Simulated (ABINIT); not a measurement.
# Beyond one shot: NaCl (Fm-3m), part 2 of 3

Aim: iterate the self-energy on NaCl (Fm-3m) and follow the gap from cycle to cycle.

ABINIT 10.8.3; PBE and many-body steps on it, plane waves. Known limits of the many-body steps: not at the basis limit; coarse k mesh.

So far. Step 4 (G0W0): The gap on the mesh goes from 5.15 eV to 7.92 eV, a correction of +2.77 eV. Step 5 (Self-consistent COHSEX, cycle 1): Against G0W0 in ABINIT (4×4×4 mesh, 26 bands, screening to 87.1 eV, Godby-Needs plasmon pole), the gap moves by +1.111 eV.

The database entry behind the starting cell differs from later determinations by our own check (an axis about 0.4 % short against later determinations), so it need not match the best structure at ambient conditions.

## Step 6: Screening, 4×4×4 mesh, 26 bands, screening to 87.1 eV

This step: RPA screening on PBE, plane waves, norm-conserving pseudopotentials.

Input file run.abi:

```
acell 3*1.0 Angstrom
rprim 
  0.000000000000 2.810000000000 2.810000000000
  2.810000000000 0.000000000000 2.810000000000
  2.810000000000 2.810000000000 0.000000000000
ntypat 2
znucl 11 17
natom 2
typat 1 2
xred 
  0.000000000000 0.000000000000 0.000000000000
  0.500000000000 0.500000000000 0.500000000000
pp_dirpath "pseudos"
pseudos "Na.upf, Cl.upf"
ecut 38
ngkpt 4 4 4
nshiftk 1
shiftk 0 0 0
kptopt 1
chksymbreak 0
istwfk *1
occopt 1
irdwfk 1
optdriver 3
nband 26
ecuteps 3.2
inclvkb 2
awtr 1
symchi 1
gwcalctyp 27
nfreqre 1
nfreqim 0
mbpt_sciss 4.221 eV
nqptdm 1
qptdm 
  0 0 0
indata_prefix "in"
outdata_prefix "out"
tmpdata_prefix "tmp"
```

Run with:

```bash
> OMP_NUM_THREADS=1 mpirun -n 4 abinit run.abi > log
```

Log:

```text
.Version 10.8.3 of ABINIT. v10.8.2 released Aug 2026.

 Symmetries : space group Fm -3 m (#225); Bravais cF (face-center cubic)
[... echo of the input left out ...]
== DATASET  1 ==================================================================
-   mpi_nproc: 4, omp_nthreads: 1 (-1 if OMP is not activated)

--- !DatasetInfo
iteration_state: {dtset: 1, }
dimensions: {natom: 2, nkpt: 8, mband: 26, nsppol: 1, nspinor: 1, nspden: 1, mpw: 3383, }
cutoff_energies: {ecut:  38.0, pawecutdg:  -1.0, }
electrons: {nelect:   1.60000000E+01, charge:   0.00000000E+00, occopt:   1.00000000E+00, tsmear:   1.00000000E-02, }

 SCREENING: Calculation of the susceptibility and dielectric matrices

 Based on a program developped by R.W. Godby, V. Olevano, G. Onida, and L. Reining.
 Incorporated in ABINIT by V. Olevano, G.-M. Rignanese, and M. Torrent.
.Using double precision arithmetic ; gwpc =  8

[... cell and pseudopotentials left out ...]
--------------------------------------------------------------------------------

 ==== K-mesh for the wavefunctions ====
 Number of points in the irreducible wedge :     8
[... list of points left out ...]
 Together with 48 symmetry operations and time-reversal symmetry
 yields    64 points in the full Brillouin Zone.

 ==== Q-mesh for the screening function ====
 Number of points in the irreducible wedge :     8
[... list of points left out ...]
 Together with 48 symmetry operations and time-reversal symmetry
 yields    64 points in the full Brillouin Zone.

 setmesh: FFT mesh size selected  =    27x   27x   27
          total number of points  =        19683

 vcoul_init : cutoff-mode = AUXILIARY_FUNCTION
 q-points for optical limit:   1
     1)      0.000010    0.000020    0.000030

 Dielectric matrix will be calculated only for some
 selected q points provided by the user through the input variables
 nqptdm and qptdm

- screening: taking advantage of time-reversal symmetry
- Maximum band index for partially occupied states nbvw = 8
- Remaining bands to be divided among processors   nbcw = 18
- Number of bands treated by each node ~4

 rdqps: reading QP wavefunctions of the previous step
        looking for file in_QPS
 file not found, 1st iteration initialized with KS eigenelements

 screening : performing a first self-consistency
 update of the energies in W by a scissor operator
 applying a scissor operator of [eV] :   4.221

 Number of electrons calculated from density =   16.0000; Expected =   16.0000
 average of density, n =  0.053429
 r_s =    1.6471
 omega_plasma =   22.2968 [eV]

 calculating chi0 at frequencies [eV] :
  1    0.000000E+00    0.000000E+00

--------------------------------------------------------------------------------
  q-point number  1        q = ( 0.000000, 0.000000, 0.000000) [r.l.u.]
--------------------------------------------------------------------------------
[... chi0 elements left out ...]
 For q-point:  0.000010 0.000020 0.000030
  dielectric constant =   1.9856
  dielectric constant without local fields =   2.2408

  Average fulfillment of the sum rule on Im[epsilon] for q-point    1 :     31.69  [%]
[... wings left out ...]
== END DATASET(S) ==============================================================
================================================================================

 -outvars: echo values of variables after computation  --------
           etotal      0.0000000000E+00
            nband          26
             nkpt           8
          spgroup         225
 [... the other variables as echoed above ...]

 Calculation completed.
```

The job ended after 3.7 s (4 MPI ranks of Arm Neoverse N1, shared host; peak memory 0.42 GiB; 14 s of CPU time).

This step gave:

```yaml
eps_infinity_with_local_fields_on_this_mesh_along_the_program_s_q_direction: 1.986
the_same_without_local_fields: 2.241
plasma_frequency: 22.30 eV
plane_waves_in_the_screening_matrix: 65
```

This screening uses the functional's bands under a rigid shift, the mean opening of the cycle before.

## Step 7: Screening, 4×4×4 mesh, 26 bands, screening to 87.1 eV

This step: RPA screening on PBE from quasiparticle energies and orbitals, plane waves, norm-conserving pseudopotentials.

run.abi, as its differences from that of step 6:

```diff
@@ -32,6 +32,12 @@
 nfreqim 0
-mbpt_sciss 4.221 eV
-nqptdm 1
+irdqps 1
+nqptdm 7
 qptdm 
-  0 0 0
+  0.2500000000 0.0000000000 0.0000000000
+  0.5000000000 0.0000000000 0.0000000000
+  0.2500000000 0.2500000000 0.0000000000
+  0.5000000000 0.2500000000 0.0000000000
+  -0.2500000000 0.2500000000 0.0000000000
+  0.5000000000 0.5000000000 0.0000000000
+  -0.2500000000 0.5000000000 0.2500000000
 indata_prefix "in"
```

Input file mrgscr.stdin:

```
2
merged
q0_SCR
out_SCR
1
```

Run with:

```bash
> OMP_NUM_THREADS=1 mpirun -n 4 abinit run.abi > log; mrgscr < mrgscr.stdin
```

Log:

```text
.Version 10.8.3 of ABINIT. v10.8.2 released Aug 2026.

 Symmetries : space group Fm -3 m (#225); Bravais cF (face-center cubic)
[... echo of the input left out ...]
== DATASET  1 ==================================================================
-   mpi_nproc: 4, omp_nthreads: 1 (-1 if OMP is not activated)

--- !DatasetInfo
iteration_state: {dtset: 1, }
dimensions: {natom: 2, nkpt: 8, mband: 26, nsppol: 1, nspinor: 1, nspden: 1, mpw: 3383, }
cutoff_energies: {ecut:  38.0, pawecutdg:  -1.0, }
[...]
q-point number  1        q = ( 0.250000, 0.000000, 0.000000) [r.l.u.]
--------------------------------------------------------------------------------
[... chi0 elements left out ...]
  Average fulfillment of the sum rule on Im[epsilon] for q-point    2 :     57.37  [%]

--------------------------------------------------------------------------------
  q-point number  2        q = ( 0.500000, 0.000000, 0.000000) [r.l.u.]
--------------------------------------------------------------------------------
[... chi0 elements left out ...]
  Average fulfillment of the sum rule on Im[epsilon] for q-point    3 :     48.12  [%]

 [... 5 further q-points ...]
```

The job ended after 7.3 s (4 MPI ranks; peak memory 0.45 GiB; 29 s of CPU time).

This step gave:

```yaml
plasma_frequency: 22.30 eV
plane_waves_in_the_screening_matrix: 65
```

This screening reads the quasiparticle levels of the cycle before.

## Step 8: Self-consistent COHSEX, cycle 2

The corrected levels of the last cycle go back in.

This step: self-consistent COHSEX on PBE, plane waves, norm-conserving pseudopotentials.

run.abi, as its differences from that of step 7:

```diff
@@ -23,14 +23,10 @@
 irdwfk 1
-optdriver 3
+optdriver 4
 nband 26
-ecuteps 3.2
-inclvkb 2
-awtr 1
-symchi 1
 gwcalctyp 27
-nfreqre 1
-nfreqim 0
-irdqps 1
-nqptdm 7
-qptdm 
+ecutsigx 38
+symsigma 0
+nkptgw 8
+kptgw 
+  0.0000000000 0.0000000000 0.0000000000
   0.2500000000 0.0000000000 0.0000000000
@@ -42,2 +38,14 @@
   -0.2500000000 0.5000000000 0.2500000000
+bdgw 
+  1 25
+  1 25
+  1 25
+  1 25
+  1 25
+  1 25
+  1 25
+  1 25
+ecuteps 3.2
+irdscr 1
+irdqps 1
 indata_prefix "in"
```

Run with:

```bash
> OMP_NUM_THREADS=1 mpirun -n 4 abinit run.abi > log
```

Log:

```text
.Version 10.8.3 of ABINIT. v10.8.2 released Aug 2026.

 Symmetries : space group Fm -3 m (#225); Bravais cF (face-center cubic)
[... echo of the input left out ...]
== DATASET  1 ==================================================================
-   mpi_nproc: 4, omp_nthreads: 1 (-1 if OMP is not activated)

--- !DatasetInfo
iteration_state: {dtset: 1, }
dimensions: {natom: 2, nkpt: 8, mband: 26, nsppol: 1, nspinor: 1, nspden: 1, mpw: 3383, }
cutoff_energies: {ecut:  38.0, pawecutdg:  -1.0, }
[...]
.  kptgw no:  3; Maximum DeltaE = (  -0.798  -0.000) for band index:  5
[...]
.  kptgw no:  7; Maximum DeltaE = (  -0.799   0.000) for band index:  5
.  kptgw no:  8; Maximum DeltaE = (  -0.799  -0.000) for band index:  5

== END DATASET(S) ==============================================================
================================================================================

 -outvars: echo values of variables after computation  --------
           etotal      0.0000000000E+00
            nband          26
             nkpt           8
          spgroup         225
 [... the other variables as echoed above ...]

 Calculation completed.
```

The job ended after 2.2 min (4 MPI ranks; peak memory 1.8 GiB; 8.9 min of CPU time).

Numbers from this step:

- quasiparticle gap on the mesh: 9.935 eV
- gap of the density functional on the mesh: 5.150 eV
- k of the valence top: 0, 0, 0
- k of the conduction bottom: 0, 0, 0
- least direct quasiparticle gap on the computed points: 9.935 eV

Against the cycle before, the gap moves by +0.902 eV.

## Step 9: Screening, 4×4×4 mesh, 26 bands, screening to 87.1 eV

This step: RPA screening on PBE, plane waves, norm-conserving pseudopotentials.

Input file run.abi:

```
acell 3*1.0 Angstrom
rprim 
  0.000000000000 2.810000000000 2.810000000000
  2.810000000000 0.000000000000 2.810000000000
  2.810000000000 2.810000000000 0.000000000000
ntypat 2
znucl 11 17
natom 2
typat 1 2
xred 
  0.000000000000 0.000000000000 0.000000000000
  0.500000000000 0.500000000000 0.500000000000
pp_dirpath "pseudos"
pseudos "Na.upf, Cl.upf"
ecut 38
ngkpt 4 4 4
nshiftk 1
shiftk 0 0 0
kptopt 1
chksymbreak 0
istwfk *1
occopt 1
irdwfk 1
optdriver 3
nband 26
ecuteps 3.2
inclvkb 2
awtr 1
symchi 1
gwcalctyp 27
nfreqre 1
nfreqim 0
mbpt_sciss 5.115 eV
nqptdm 1
qptdm 
  0 0 0
indata_prefix "in"
outdata_prefix "out"
tmpdata_prefix "tmp"
```

Log:

```text
.Version 10.8.3 of ABINIT. v10.8.2 released Aug 2026.

 Symmetries : space group Fm -3 m (#225); Bravais cF (face-center cubic)
[... echo of the input left out ...]
== DATASET  1 ==================================================================
-   mpi_nproc: 4, omp_nthreads: 1 (-1 if OMP is not activated)

--- !DatasetInfo
iteration_state: {dtset: 1, }
dimensions: {natom: 2, nkpt: 8, mband: 26, nsppol: 1, nspinor: 1, nspden: 1, mpw: 3383, }
cutoff_energies: {ecut:  38.0, pawecutdg:  -1.0, }
[...]
[... chi0 elements left out ...]
 For q-point:  0.000010 0.000020 0.000030
  dielectric constant =   1.9342
  dielectric constant without local fields =   2.1684

  Average fulfillment of the sum rule on Im[epsilon] for q-point    1 :     32.78  [%]
[... wings left out ...]
== END DATASET(S) ==============================================================
================================================================================

 -outvars: echo values of variables after computation  --------
           etotal      0.0000000000E+00
            nband          26
             nkpt           8
          spgroup         225
 [... the other variables as echoed above ...]

 Calculation completed.
```

Wall time 3.7 s (4 MPI ranks); peak memory 0.42 GiB; 15 s of CPU time.

Numbers from this step:

```yaml
eps_infinity_with_local_fields_on_this_mesh_along_the_program_s_q_direction: 1.934
the_same_without_local_fields: 2.168
plasma_frequency: 22.30 eV
plane_waves_in_the_screening_matrix: 65
```

This screening uses the functional's bands under a rigid shift, the mean opening of the cycle before.

## Step 10: Screening, 4×4×4 mesh, 26 bands, screening to 87.1 eV

This step: RPA screening on PBE from quasiparticle energies and orbitals, plane waves, norm-conserving pseudopotentials.

run.abi, as its differences from that of step 9:

```diff
@@ -32,6 +32,12 @@
 nfreqim 0
-mbpt_sciss 5.115 eV
-nqptdm 1
+irdqps 1
+nqptdm 7
 qptdm 
-  0 0 0
+  0.2500000000 0.0000000000 0.0000000000
+  0.5000000000 0.0000000000 0.0000000000
+  0.2500000000 0.2500000000 0.0000000000
+  0.5000000000 0.2500000000 0.0000000000
+  -0.2500000000 0.2500000000 0.0000000000
+  0.5000000000 0.5000000000 0.0000000000
+  -0.2500000000 0.5000000000 0.2500000000
 indata_prefix "in"
```

mrgscr.stdin is that of step 7.

Run with:

```bash
> OMP_NUM_THREADS=1 mpirun -n 4 abinit run.abi > log; mrgscr < mrgscr.stdin
```

Log:

```text
.Version 10.8.3 of ABINIT. v10.8.2 released Aug 2026.

 Symmetries : space group Fm -3 m (#225); Bravais cF (face-center cubic)
[... echo of the input left out ...]
== DATASET  1 ==================================================================
-   mpi_nproc: 4, omp_nthreads: 1 (-1 if OMP is not activated)

--- !DatasetInfo
iteration_state: {dtset: 1, }
dimensions: {natom: 2, nkpt: 8, mband: 26, nsppol: 1, nspinor: 1, nspden: 1, mpw: 3383, }
cutoff_energies: {ecut:  38.0, pawecutdg:  -1.0, }
[...]
q-point number  1        q = ( 0.250000, 0.000000, 0.000000) [r.l.u.]
--------------------------------------------------------------------------------
[... chi0 elements left out ...]
  Average fulfillment of the sum rule on Im[epsilon] for q-point    2 :     59.32  [%]

--------------------------------------------------------------------------------
  q-point number  2        q = ( 0.500000, 0.000000, 0.000000) [r.l.u.]
--------------------------------------------------------------------------------
[... chi0 elements left out ...]
  Average fulfillment of the sum rule on Im[epsilon] for q-point    3 :     49.67  [%]

 [... 5 further q-points ...]
```

Elapsed: 7.3 s, on 4 MPI ranks; peak memory 0.45 GiB; 29 s of CPU time.

This step gave:

| Quantity | Value |
| --- | --- |
| plasma frequency | 22.30 eV |
| plane waves in the screening matrix | 65 |

This screening reads the quasiparticle levels of the cycle before.

## Step 11: Self-consistent COHSEX, cycle 3

This step: self-consistent COHSEX on PBE, plane waves, norm-conserving pseudopotentials.

run.abi, as its differences from that of step 10:

```diff
@@ -23,14 +23,10 @@
 irdwfk 1
-optdriver 3
+optdriver 4
 nband 26
-ecuteps 3.2
-inclvkb 2
-awtr 1
-symchi 1
 gwcalctyp 27
-nfreqre 1
-nfreqim 0
-irdqps 1
-nqptdm 7
-qptdm 
+ecutsigx 38
+symsigma 0
+nkptgw 8
+kptgw 
+  0.0000000000 0.0000000000 0.0000000000
   0.2500000000 0.0000000000 0.0000000000
@@ -42,2 +38,14 @@
   -0.2500000000 0.5000000000 0.2500000000
+bdgw 
+  1 25
+  1 25
+  1 25
+  1 25
+  1 25
+  1 25
+  1 25
+  1 25
+ecuteps 3.2
+irdscr 1
+irdqps 1
 indata_prefix "in"
```

Run with:

```bash
> OMP_NUM_THREADS=1 mpirun -n 4 abinit run.abi > log
```

Log:

```text
.Version 10.8.3 of ABINIT. v10.8.2 released Aug 2026.

 Symmetries : space group Fm -3 m (#225); Bravais cF (face-center cubic)
[... echo of the input left out ...]
== DATASET  1 ==================================================================
-   mpi_nproc: 4, omp_nthreads: 1 (-1 if OMP is not activated)

--- !DatasetInfo
iteration_state: {dtset: 1, }
dimensions: {natom: 2, nkpt: 8, mband: 26, nsppol: 1, nspinor: 1, nspden: 1, mpw: 3383, }
cutoff_energies: {ecut:  38.0, pawecutdg:  -1.0, }
[...]
.  kptgw no:  3; Maximum DeltaE = (   0.253  -0.000) for band index: 23
[...]
.  kptgw no:  7; Maximum DeltaE = (   0.290  -0.000) for band index: 21
.  kptgw no:  8; Maximum DeltaE = (   0.268   0.000) for band index: 16

== END DATASET(S) ==============================================================
================================================================================

 -outvars: echo values of variables after computation  --------
           etotal      0.0000000000E+00
            nband          26
             nkpt           8
          spgroup         225
 [... the other variables as echoed above ...]

 Calculation completed.
```

Run time: 2.2 min. Hardware: 4 MPI ranks; peak memory 1.8 GiB; 8.9 min of CPU time.

This step gave:

* quasiparticle gap on the mesh: 10.01 eV
* gap of the density functional on the mesh: 5.150 eV
* k of the valence top: 0, 0, 0
* k of the conduction bottom: 0, 0, 0
* least direct quasiparticle gap on the computed points: 10.01 eV

Against the cycle before, the gap moves by +0.073 eV.

## Step 12: Screening, 4×4×4 mesh, 26 bands, screening to 87.1 eV

This step: RPA screening on PBE, plane waves, norm-conserving pseudopotentials.

Input file run.abi:

```
acell 3*1.0 Angstrom
rprim 
  0.000000000000 2.810000000000 2.810000000000
  2.810000000000 0.000000000000 2.810000000000
  2.810000000000 2.810000000000 0.000000000000
ntypat 2
znucl 11 17
natom 2
typat 1 2
xred 
  0.000000000000 0.000000000000 0.000000000000
  0.500000000000 0.500000000000 0.500000000000
pp_dirpath "pseudos"
pseudos "Na.upf, Cl.upf"
ecut 38
ngkpt 4 4 4
nshiftk 1
shiftk 0 0 0
kptopt 1
chksymbreak 0
istwfk *1
occopt 1
irdwfk 1
optdriver 3
nband 26
ecuteps 3.2
inclvkb 2
awtr 1
symchi 1
gwcalctyp 27
nfreqre 1
nfreqim 0
mbpt_sciss 5.187 eV
nqptdm 1
qptdm 
  0 0 0
indata_prefix "in"
outdata_prefix "out"
tmpdata_prefix "tmp"
```

Log:

```text
.Version 10.8.3 of ABINIT. v10.8.2 released Aug 2026.

 Symmetries : space group Fm -3 m (#225); Bravais cF (face-center cubic)
[... echo of the input left out ...]
== DATASET  1 ==================================================================
-   mpi_nproc: 4, omp_nthreads: 1 (-1 if OMP is not activated)

--- !DatasetInfo
iteration_state: {dtset: 1, }
dimensions: {natom: 2, nkpt: 8, mband: 26, nsppol: 1, nspinor: 1, nspden: 1, mpw: 3383, }
cutoff_energies: {ecut:  38.0, pawecutdg:  -1.0, }
[...]
[... chi0 elements left out ...]
 For q-point:  0.000010 0.000020 0.000030
  dielectric constant =   1.9304
  dielectric constant without local fields =   2.1629

  Average fulfillment of the sum rule on Im[epsilon] for q-point    1 :     32.87  [%]
[... wings left out ...]
== END DATASET(S) ==============================================================
================================================================================

 -outvars: echo values of variables after computation  --------
           etotal      0.0000000000E+00
            nband          26
             nkpt           8
          spgroup         225
 [... the other variables as echoed above ...]

 Calculation completed.
```

Run time: 3.7 s. Hardware: 4 MPI ranks; peak memory 0.42 GiB; 14 s of CPU time.

Numbers from this step:

```yaml
eps_infinity_with_local_fields_on_this_mesh_along_the_program_s_q_direction: 1.930
the_same_without_local_fields: 2.163
plasma_frequency: 22.30 eV
plane_waves_in_the_screening_matrix: 65
```

This screening uses the functional's bands under a rigid shift, the mean opening of the cycle before.

## Step 13: Screening, 4×4×4 mesh, 26 bands, screening to 87.1 eV

This step: RPA screening on PBE from quasiparticle energies and orbitals, plane waves, norm-conserving pseudopotentials.

run.abi, as its differences from that of step 12:

```diff
@@ -32,6 +32,12 @@
 nfreqim 0
-mbpt_sciss 5.187 eV
-nqptdm 1
+irdqps 1
+nqptdm 7
 qptdm 
-  0 0 0
+  0.2500000000 0.0000000000 0.0000000000
+  0.5000000000 0.0000000000 0.0000000000
+  0.2500000000 0.2500000000 0.0000000000
+  0.5000000000 0.2500000000 0.0000000000
+  -0.2500000000 0.2500000000 0.0000000000
+  0.5000000000 0.5000000000 0.0000000000
+  -0.2500000000 0.5000000000 0.2500000000
 indata_prefix "in"
```

mrgscr.stdin is that of step 10.

Run with:

```bash
> OMP_NUM_THREADS=1 mpirun -n 4 abinit run.abi > log; mrgscr < mrgscr.stdin
```

Log:

```text
.Version 10.8.3 of ABINIT. v10.8.2 released Aug 2026.

 Symmetries : space group Fm -3 m (#225); Bravais cF (face-center cubic)
[... echo of the input left out ...]
== DATASET  1 ==================================================================
-   mpi_nproc: 4, omp_nthreads: 1 (-1 if OMP is not activated)

--- !DatasetInfo
iteration_state: {dtset: 1, }
dimensions: {natom: 2, nkpt: 8, mband: 26, nsppol: 1, nspinor: 1, nspden: 1, mpw: 3383, }
cutoff_energies: {ecut:  38.0, pawecutdg:  -1.0, }
[...]
q-point number  1        q = ( 0.250000, 0.000000, 0.000000) [r.l.u.]
--------------------------------------------------------------------------------
[... chi0 elements left out ...]
  Average fulfillment of the sum rule on Im[epsilon] for q-point    2 :     59.78  [%]

--------------------------------------------------------------------------------
  q-point number  2        q = ( 0.500000, 0.000000, 0.000000) [r.l.u.]
--------------------------------------------------------------------------------
[... chi0 elements left out ...]
  Average fulfillment of the sum rule on Im[epsilon] for q-point    3 :     50.06  [%]

 [... 5 further q-points ...]
```

Elapsed: 7.4 s, on 4 MPI ranks; peak memory 0.45 GiB; 29 s of CPU time.

Numbers from this step:

| Quantity | Value |
| --- | --- |
| plasma frequency | 22.30 eV |
| plane waves in the screening matrix | 65 |

This screening reads the quasiparticle levels of the cycle before.

[end of part 2 of 3]

[Paths, hosts, dates, memory and timing lines, banners, echoed tables and standing remarks are left out of the program output.]

[Logs are printed without paths, hosts, clocks, repeated set-up lines and the standing remarks that a program may print on its own settings, such as how far it seeks lower states.]

[Runs of the session that timed out or met a known fault of the program may be left out.]

[Hosts, paths, dates, database ids (printed as entryN), source tags and the programs' standing remarks are cut or masked in the printed files.]

[G0W0 gaps are taken among the corrected bands and points alone; a level outside them can change the order at an edge.]

[Where the unnamed code stands beside ABINIT at settings called matched, ABINIT's density can come from a denser mesh and the files from another edition; pairs whose starting gaps differed by over 0.03 eV were left out, so agreement reads better than it is.]
